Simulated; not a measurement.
# Simulated STM of Pt(100)-(2x1)-C, bridge site, part 3 of 3

Wanted: filled- and empty-state images of Pt(100)-(2x1)-C, bridge site.

Plane-wave DFT, PBEsol, built-in PAW (the session's first sound run).

So far, work function, upper face (eV): step 2 (relaxation) 5.90; step 3 (band densities for the images) 5.92.

**4. Varying the input**

Level of this step: plane-wave DFT, PBEsol, built-in PAW; Tersoff-Hamann images.

A run with a changed input: it repeats the earlier run that gave the images with kpoints.mp_grid.grid from [12, 22, 1] to [3, 6, 1]; its output block differs too.

input.yaml reads:

```yaml
crystal:
  lattice:
    - [5.5437171645, 0.0, 0.0]
    - [0.0, 2.7718585823, 0.0]
    - [0.0, 0.0, 24.5393299853]
  atoms:
    - { symbol: Pt, position: [0.25, 0.5, 0.3463827254] }
    - { symbol: Pt, position: [0.75, 0.5, 0.3463827254] }
    - { symbol: Pt, position: [0.0, 0.0, 0.4262545068] }
    - { symbol: Pt, position: [0.5, 0.0, 0.4262545068] }
    - { symbol: Pt, position: [0.25, 0.5, 0.5051991852] }
    - { symbol: Pt, position: [0.75, 0.5, 0.5066753593] }
    - { symbol: Pt, position: [-0.0120255015, 0.0, 0.5896456684] }
    - { symbol: Pt, position: [0.5120255015, 0.0, 0.5896456684] }
    - { symbol: C, position: [0.25, 0.0, 0.635162564] }
kpoints:
  mp_grid: { grid: [3, 6, 1] }
hamiltonian:
  xc: pbesol
scf:
  occupations: { method: fermi_dirac, width: 0.05 }
  convergence: { dr2_threshold: 1.0e-09 }
  n_extra_bands: 20
efield:
  axis: 3
  dipole_correction: true
  ramp_position: 0.97
  ramp_width: 0.06
output:
  band_densities: [{ e_range: [-1.0, 0] }, { e_range: [0, 1.0] }]
  write_potential: true
  write_density: true
  volumetric_format: npy
```

On the command line:

```
> dft run input.yaml --threads 4 --pin off --max-ram 6144MiB --backend cpu --events-out ev --progress --plain --runs-dir out
```

Numbers of over 12 decimals in the logs are rounded to 6 here.

The log of the run:

```text
[...]
Crystal: 9 atoms, lattice volume = 377.081 Å³
Basis set: ecut = 420 eV, 7385 PW (Γ)
Bands: 94, of which v1, the nominal top of the filled ones, is band 74 counted from 1 (73 counted from 0)
Symmetry: 4 space group operations
[...]
k-points: 8 of 18
[...]
SCF iter   1: F=—  HF=-99311.970771 eV  |F-HF|=—  |Δ(HF+E_count)|=         —  Δρ=1.29e-2  dr2=9.77e0  ethr=1.77e-3  p=-0.101 e·Å  D=-4.86e-2 V/Å  ΔV_dip=1.19 eV  dr2_dipole=4.18e0  V_vac-E_F(+/−)=6.44/5.25 eV  ⟨swp⟩=8.1  Hψ=3282  notcnv=0  defer=52
[...]
SCF iter  17: F=-99311.760229 eV  HF=-99311.760229 eV  |F-HF|=5.82e-11  |Δ(HF+E_count)|=  6.55e-10  Δρ=1.92e-7  dr2=3.63e-10  ethr=1.00e-12  p=-0.015 e·Å  D=-7.11e-3 V/Å  ΔV_dip=0.17 eV  dr2_dipole=1.43e-11  V_vac-E_F(+/−)=5.91/5.74 eV  ⟨swp⟩=3.0  Hψ=1490  notcnv=0
SCF 1 converged in 17 iterations: F = -99311.760229 eV  dr2 = 3.63e-10
[...]
SCF converged after 17 iterations
Free energy (F): -99311.760229 eV
[...]
Internal energy: -99311.638083 eV  (E = F + TS)
E sigma→0 (E₀):  -99311.699156 eV
Entropy (-TS):   -0.122146 eV (-13.572 meV/atom)
Fermi energy:    3.749666 eV
Dipole field:    D = -0.007104 V/Å  (p = -0.014805 e·Å, saw-weighted, corrected)
Work function:   Φ+ = 5.9108 eV   Φ− = 5.7364 eV
[...]
--- Band table (eV; the first three rows and the last of 8) ---
  k-point 0: bands = [... 70 lower, 3.3219, 3.5257, 3.6753, 3.6833, 3.8781, 3.9169, 4.1708, 4.3269, ... 16 higher]
  k-point 1: bands = [... 70 lower, 2.9746, 3.4305, 3.5517, 3.6236, 3.7880, 3.9773, 4.7158, 4.8757, ... 16 higher]
  k-point 2: bands = [... 70 lower, 3.3553, 3.5753, 3.6953, 3.7937, 4.0331, 4.5006, 4.9909, 5.3111, ... 16 higher]
  k-point 7: bands = [... 70 lower, 3.7290, 3.7509, 4.0072, 4.4374, 5.5269, 6.0812, 6.2261, 6.3341, ... 16 higher]
--- Band densities, each state counted as filled ---
  window                                       electrons  max residual (eV)  cut levels
  e_range: [-1, 0]                             11.555556             2.2e-6           0
  e_range: [0, 1]                               6.000000             2.6e-4           0
```

Wall time 15 s (4 threads of Arm Neoverse V1, shared host); peak memory 1 GiB.

```csv
quantity,this run,earlier run,difference
"work function, upper face (eV)",5.911,5.916,-0.0055
"work function, lower face (eV)",5.736,5.803,-0.067
dipole along the normal (e·Å),-0.01480,-0.009611,-0.0052
decay constant at -1 V (Å⁻¹),1.474,1.445,0.029
"corrugation at -1 V, setpoint from 3.5 Å (Å)",0.7708,0.7853,-0.014
decay constant at +1 V (Å⁻¹),1.285,1.328,-0.043
"corrugation at +1 V, setpoint from 3.5 Å (Å)",1.019,1.009,0.0094
```

What moves beyond 0.01 in its unit (for the dipole 0.5 % and 5e-5 e·Å, for corrugations under 0.1 Å a tenth of their size): dipole along the normal (-0.00519 e·Å), work function, lower face (-0.0667 eV), decay constant at +1 V (-0.0431 Å⁻¹), decay constant at -1 V (+0.029 Å⁻¹) and corrugation at -1 V, setpoint from 3.5 Å (-0.0145 Å).

The change shows in the results, which are not taken further.

**5. The same run with other settings**

Another changed input: it repeats the earlier run that gave the images with total_charge to -1, crystal.symmetry to detect: false and kpoints.mp_grid.shift to [0.5, 0.5, 0.0]; its output block differs too.

input.yaml: that of step 4 with these lines changed.

```diff
@@ -15,4 +15,5 @@
     - { symbol: C, position: [0.25, 0.0, 0.635162564] }
+  symmetry: { detect: false }
 kpoints:
-  mp_grid: { grid: [3, 6, 1] }
+  mp_grid: { grid: [12, 22, 1], shift: [0.5, 0.5, 0.0] }
 hamiltonian:
@@ -33 +34,2 @@
   volumetric_format: npy
+total_charge: -1
```

The log of the run:

```text
Error: efield: with total_charge ≠ 0 without external_charges — the saw-weighted dipole of a charged cell depends on the ramp position (the isolated-slab reference a dipole correction restores does not exist for a charged slab), so the field energy is ill-defined under the jellium convention; neutralise the cell or drop the efield: block, which crystal.periodic lets a charged slab do
```

It took 0.03 s on 4 threads; peak memory 0.032 GiB.

The input was rejected at the start.

The program's message: “Error: efield: with total_charge ≠ 0 without external_charges — the saw-weighted dipole of a charged cell depends on the ramp position (the isolated-slab reference a dipole correction restores does no …”

**6. Results**

```json
{"work function": "5.92 eV", "filled states, sample bias -0.3 V, setpoint the mean density at 3.5 Å": "corrugation 0.98 Å, highest over C", "filled states, sample bias -1 V, setpoint the mean density at 3.5 Å": "corrugation 0.79 Å, highest over C", "filled states, sample bias -2 V, setpoint the mean density at 3.5 Å": "corrugation 0.58 Å, highest over C", "empty states, sample bias +0.3 V, setpoint the mean density at 3.5 Å": "corrugation 1.0 Å, highest over C", "empty states, sample bias +1 V, setpoint the mean density at 3.5 Å": "corrugation 1.0 Å, highest over C", "empty states, sample bias +2 V, setpoint the mean density at 3.5 Å": "corrugation 1.2 Å, highest over C"}
```

In words: The bright spots lie over C in the filled states and over C in the empty states, with corrugations from 0.58 to 1.2 Å. Between 3 and 5 Å the density falls as exp(−2κz) with κ from 1.26 to 1.47 Å⁻¹, so the current drops by a factor of 13 to 19 per ångström. The Tersoff-Hamann model takes an s-wave tip and leaves out forces between tip and sample. The in-plane cell was held at the value typed in, not relaxed. Spin-orbit coupling is left out, which matters for the bands of elements this heavy.

[Logs are printed without paths, hosts, clocks, repeated set-up lines and the standing remarks that a program may print on its own settings, such as how far it seeks lower states.]

[Hosts, paths, dates, database ids (printed as entryN), source tags and the programs' standing remarks are cut or masked in the printed files.]
